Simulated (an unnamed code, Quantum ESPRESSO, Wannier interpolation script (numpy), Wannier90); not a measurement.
**honeycomb sheet of CdSe: spin Hall conductivity from Wannier functions**

Aim: the intrinsic spin Hall conductivity of honeycomb sheet of CdSe and its change with filling.

Main program and level: unnamed code; PBE, plane waves, spinors with spin–orbit coupling; Wannier interpolation.

This is a report of a sequence of runs, with most program output left out.

### 1. Starting point

The cell holds 2 atoms: 1 Cd and 1 Se. Cell: a = 4.453 Å, b = 4.453 Å, c = 13.600 Å, α = 90.0°, β = 90.0°, γ = 120.0°. own sheet built from covalent radii, 13 A of vacuum; start for a relaxation. Vacuum lies along c.

 

### 2. Coarse relaxation

The built sheet is only a guess, so atoms and in-plane cell are relaxed first, cheaply: no spin–orbit coupling and a coarse mesh. The height of the cell is held.

Input file input.yaml:

```yaml
crystal:
  lattice:
    - [4.452954, 0.0, 0.0]
    - [-2.226477, 3.856371, 0.0]
    - [0.0, 0.0, 13.6]
  atoms:
    - { symbol: Cd, position: [0.33333333, 0.66666667, 0.52205882] }
    - { symbol: Se, position: [0.66666667, 0.33333333, 0.47794118] }
kpoints:
  mp_grid: { grid: [5, 5, 1] }
scf:
  occupations: { method: fermi_dirac, width: 0.05 }
  max_iter: 100
hamiltonian:
  xc: pbe
relax:
  adjacent_minimum: "off"
  f_tol: 0.05
  max_steps: 40
  cell: { fix: [c, alpha, beta] }
```

Command:

```bash
$ dft run input.yaml --threads 4 --pin off --max-ram 10240MiB --backend cpu --events-out ev --progress --plain --runs-dir out
```

Elapsed: 1.8 s, on 4 threads of Arm Neoverse V2, shared host; peak memory 0.46 GiB.

Step by step:

| step | energy less that of the first step (eV) | largest force component (eV/Å) | pressure (GPa) | volume (Å³) |
| --- | --- | --- | --- | --- |
| 1 | 0.0000 | 0.3142 | -0.50 | 233.54 |
| 2 | -0.0384 | 0.0128 | 0.01 | 229.83 |
| 3* | -0.0382 | 0.0128 | 0.01 | 229.83 |

Relaxation steps marked * repeat the geometry before them on a plane-wave basis chosen anew for their cell, so energy and pressure can jump there.

The run keeps the 6 symmetry operations that it works with, so distortions that break them were not tested.

| cell as run | before | after | change |
| --- | --- | --- | --- |
| a (Å) | 4.453 | 4.417 | -0.8 % |
| b (Å) | 4.453 | 4.417 | -0.8 % |

The atoms that moved most (Å, along periodic axes as changes of fractional coordinates times the final cell, across vacuum about the mean position):

| atom | dx | dy | dz | length |
| --- | --- | --- | --- | --- |
| Cd1 | 0.000 | 0.000 | -0.103 | 0.103 |
| Se2 | 0.000 | 0.000 | 0.103 | 0.103 |

The relaxed structure:

```
Cd Se
1.0
     4.41740    0.00000    0.00000
    -2.20870    3.82558    0.00000
     0.00000    0.00000   13.60000
Cd Se
1 1
Cartesian
  0.0000 2.5504 6.9968
  2.2087 1.2752 6.6032
```

### 3. Relaxation

A finer mesh and a tighter force limit carry the relaxation on; a new start also renews the basis for the changed cell.

Input file input.yaml:

```yaml
crystal:
  lattice:
    - [4.4173994955, 0.0, 0.0]
    - [-2.2086997477, 3.8255801817, 0.0]
    - [0.0, 0.0, 13.6]
  atoms:
    - { symbol: Cd, position: [0.3333333333, 0.6666666667, 0.5144725072] }
    - { symbol: Se, position: [0.6666666667, 0.3333333333, 0.4855274928] }
kpoints:
  mp_grid: { grid: [6, 6, 1] }
scf:
  occupations: { method: fermi_dirac, width: 0.05 }
  max_iter: 100
hamiltonian:
  xc: pbe
relax:
  adjacent_minimum: "off"
  f_tol: 0.01
  max_steps: 60
  cell: { fix: [c, alpha, beta] }
```

Elapsed: 2.5 s, on 4 threads; peak memory 0.46 GiB; 8.9 s of CPU time.

The steps of the relaxation:

| step | energy less that of the first step (eV) | largest force component (eV/Å) | pressure (GPa) | volume (Å³) |
| --- | --- | --- | --- | --- |
| 1 | 0.0000 | 0.0198 | 0.00 | 229.83 |
| 2 | -0.0002 | 0.0113 | 0.00 | 230.07 |
| 3 | -0.0004 | 0.0014 | 0.00 | 230.51 |
| 4* | -0.0004 | 0.0014 | 0.00 | 230.51 |

Relaxation steps marked * repeat the geometry before them on a plane-wave basis chosen anew for their cell, so energy and pressure can jump there.

The run keeps the 6 symmetry operations that it works with, so distortions that break them were not tested.

| cell as run | before | after | change |
| --- | --- | --- | --- |
| a (Å) | 4.417 | 4.424 | +0.1 % |
| b (Å) | 4.417 | 4.424 | +0.1 % |

The atoms that moved most (Å, along periodic axes as changes of fractional coordinates times the final cell, across vacuum about the mean position):

| atom | dx | dy | dz | length |
| --- | --- | --- | --- | --- |
| Cd1 | 0.000 | 0.000 | -0.018 | 0.018 |
| Se2 | 0.000 | 0.000 | 0.018 | 0.018 |

The relaxed structure:

```xyz
2
Lattice="4.4240 0.0000 0.0000 -2.2120 3.8313 0.0000 0.0000 0.0000 13.6000" Properties=species:S:1:pos:R:3
Cd    0.0000    2.5542    6.9785
Se    2.2120    1.2771    6.6215
```

The relaxations use PAW potentials, the runs below norm-conserving ones.

### 4. SCF on spinors

A spin Hall current needs spin–orbit coupling here, so the states are spinors from the start. The run fixes the density and the energy scale for the windows of the Wannier step. A path through the zone is solved too, as a test for the model.

Input file input.yaml:

```yaml
crystal:
  lattice:
    - [4.4239961495, 0.0, 0.0]
    - [-2.2119980747, 3.8312930517, 0.0]
    - [0.0, 0.0, 13.6]
  atoms:
    - { symbol: Cd, position: [0.3333333333, 0.6666666667, 0.5131220933] }
    - { symbol: Se, position: [0.6666666667, 0.3333333333, 0.4868779067] }
kpoints:
  mp_grid: { grid: [6, 6, 1] }
  band_path:
    path:
      - [0.0, 0.0, 0.0]
      - [0.5, 0.0, 0.0]
      - [0.3333333333, 0.3333333333, 0.0]
      - [0.0, 0.0, 0.0]
    npoints: 15
scf:
  occupations: { method: fermi_dirac, width: 0.05 }
  n_extra_bands: 4
  max_iter: 120
hamiltonian:
  xc: pbe
  pseudopotentials: { kind: nc_fr }
magnetization:
  noncollinear: true
  spin_orbit: true
basis:
  ecutwfc: 1110.0
output:
  write_bands: true
  eigenvalues: true
checkpoint:
  write: ck
```

The job ended after 46 s (4 threads; peak memory 2.8 GiB).

Read from the output:

```
Fermi energy                      : -1.798 eV
gap, the smaller of mesh and path : 1.138 eV
```

The run, held to time reversal, converged; its Fermi energy lies at -1.80 eV on this program's zero.

The cutoff lies under the one recommended for these potentials, to save time; total energies need not be converged at it.

### 5. Topological invariants

The run restarts from the converged density, follows the filled states over planes of the zone, and reads parities where the symmetry of the state allows it.

input.yaml, the sections that differ from step 4:

```yaml
kpoints:
  mp_grid: { grid: [6, 6, 1] }
checkpoint:
  read: ck
output:
  topological_invariants: true
# crystal, scf, hamiltonian, magnetization, basis: as in step 4
```

Elapsed: 33 s, on 4 threads; peak memory 2.4 GiB.

Planes of the zone:

| normal | place | result |
| --- | --- | --- |
| b3 | centre | ν = 0 |

The Z₂ index is 0: no edge states are protected by time reversal.

### 6. Overlaps and projections

Hall sums need up to millions of k-points, far too many to solve directly. Wannier functions carry the Hamiltonian from a coarse mesh to any point. States in the frozen window are kept exactly on the mesh, and the wide outer window gives the s and p orbitals states to project on.

Trial orbitals: Cd 5s, Cd 4d, Se 4s and Se 4p (20 spinor functions). The windows are counted from the Fermi energy of the run before: outer to 10.0 eV above it, frozen to 0.2 eV.

input.yaml: that of step 5 with these lines changed.

```diff
@@ -24,3 +24,12 @@
   read: ck
+  post_process_only: true
 output:
-  topological_invariants: true
+  wannier:
+    kmesh: [4, 4, 1]
+    projections:
+      - { species: Cd, l: s, shell: 5 }
+      - { species: Cd, l: d, shell: 4 }
+      - { species: Se, l: s, shell: 4 }
+      - { species: Se, l: p, shell: 4 }
+    seedname: w
+    disentanglement: { window: [-14.42, 8.2], frozen_window: [-14.42, -1.58] }
```

The job ended after 72 s (4 threads; peak memory 2.6 GiB).

The run warns that some states missed the solver's threshold; the test on the path below shows whether that reached the model.

The run wrote the overlaps, projections and energies for the next step.

### 7. Berry-phase sums

Now the model is summed over the zone. Several meshes show the convergence; the finer ones use the symmetry of the state to skip equivalent points.

A script picks the subspace from the projections, lowers the spread by a short descent, and takes spin and orbital operators from the orthonormalised projections. Pairs of states closer than 0.02 eV are damped in the spin and orbital sums (the key broadening serves the optics alone). Meshes are rounded to multiples of the Wannier mesh, and the results are averaged over the point group, which imposes its zeros and equalities. The tops of the windows are set anew from the energies on the Wannier mesh. The cell holds 13.6 Å along the normal, vacuum included. Logs give S/cm of that cell; tables and results give the sheet's conductance, and components with a current or field along the normal have no meaning.

Input file berry.in:

```
seed = w
model = projections
fermi_energy = -1.79981
temperature = 100
threads = 4
meshes = 44 44 1  92 92 1  136 136 1
reduce_mesh = true
outer_window = -14.42 7.63
frozen_window = -14.42 -1.33
subspace_iterations = 15
spread_steps = 150
start = atomic
broadening = 0.1
plane = -0.5 -0.5 -0.0  1 0 0  0 1 0
plane_points = 61
bands_file = bands.tsv
path = 0 0 0  0.5 -0 0  0.33333333 0.33333333 -0  0 0 0
check_window = 1.04
```

Command:

```bash
$ python berry.py berry.in
```

Run time: 2.8 s. Hardware: 4 threads; peak memory 0.1 GiB; 5.4 s of CPU time.

The model misses the run's bands near the Fermi energy by more than 50 meV r.m.s. or 400 meV, so its sums are not taken as properties.

Read from the output:

```
least singular value of the projections            : 0.5586
miss along the path near the Fermi energy, r.m.s.  : 0.1154 eV
miss along the path near the Fermi energy, largest : 0.4072 eV
```

### 8. Outcome

```yaml
hall_conductivities: none obtained
```

In words: No Hall value is taken from this chain: the model missed its limits, as told above.

[Logs and program files are shortened in this print: banners, set-up blocks, solver, clock and traceback lines can be left out without a mark of their own.]

[Logs are printed without paths, hosts, clocks, repeated set-up lines and the standing remarks that a program may print on its own settings, such as how far it seeks lower states.]

[Hosts, paths, dates, database ids (printed as entryN), source tags and the programs' standing remarks are cut or masked in the printed files.]

[Where a cell is said to come from a database of computed structures, the database is the Materials Project.]

[Lattice constants of own cells that a recipe calls measured were typed without a cited source.]

[This study's Quantum ESPRESSO runs used version 7.5.]
